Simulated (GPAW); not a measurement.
# Calculated records

1T-BiTeBr monolayer: work function by functional and basis. The cell holds 3 atoms: 1 Br, 1 Bi and 1 Te. Cell: a = 4.341 Å, b = 4.341 Å, c = 21.568 Å, α = 90.0°, β = 90.0°, γ = 120.0°. Vacuum lies along c. The calculation used GPAW, PAW setups; slab in vacuum (and 2 further levels or steps) in GPAW 26.7.0, with mode pw, cutoff 400 eV, PBE, k mesh (9, 9), fermi-dirac smearing, smearing width 0.05 eV, nbands 160, dipole on, probe 6.8 Å, vac 9 Å in one of its runs. The work function, upper and lower face (Fermi level placed in the gap by the smearing) is 4.938 and 5.719 eV, the ionisation energy from the upper face (highest filled level on the mesh) is 5.79 eV and the electron affinity from the upper face (lowest empty Kohn-Sham level on the mesh) is 4.20 eV. The dipole along the normal is 0.0702 e Å. It took 9 runs, 9.7 min in all on 1 thread of AMD EPYC 9R14 (Zen 4), shared host (the runs of this entry). With plane waves and PBE the ionisation energy from the upper face is 5.79 eV and the Kohn-Sham electron affinity 4.20 eV. The two faces differ by 0.78 eV, the step that the slab's dipole makes (e p/(ε0 A) gives 0.78 eV), so the dipole layer is needed. The levels nearest the Fermi level on the mesh lie 1.60 eV apart, so the slab is gapped there: the smearing puts the Fermi level inside the gap, and from either face the ionisation energy is the work function plus 0.85 eV. Both are Kohn-Sham levels on the mesh, and semilocal gaps are too small, so the affinity tends to come out too large and the ionisation energy too small. Work functions of a gapped slab move with the place of the Fermi level in the gap; over the runs without a planted fault the highest filled level on the mesh lies 5.66 (lcao) to 6.10 eV (vdW-DF2) under the upper vacuum level. The relaxation of atoms and cell ran in a fully periodic cell without the dipole layer, so the atoms of this polar layer felt a small spurious field. The layer's cell and atoms come from the relaxation; spin-orbit coupling and temperature are left out.

[Hosts, paths, dates, database ids (printed as entryN), source tags and the programs' standing remarks are cut or masked in the printed files.]
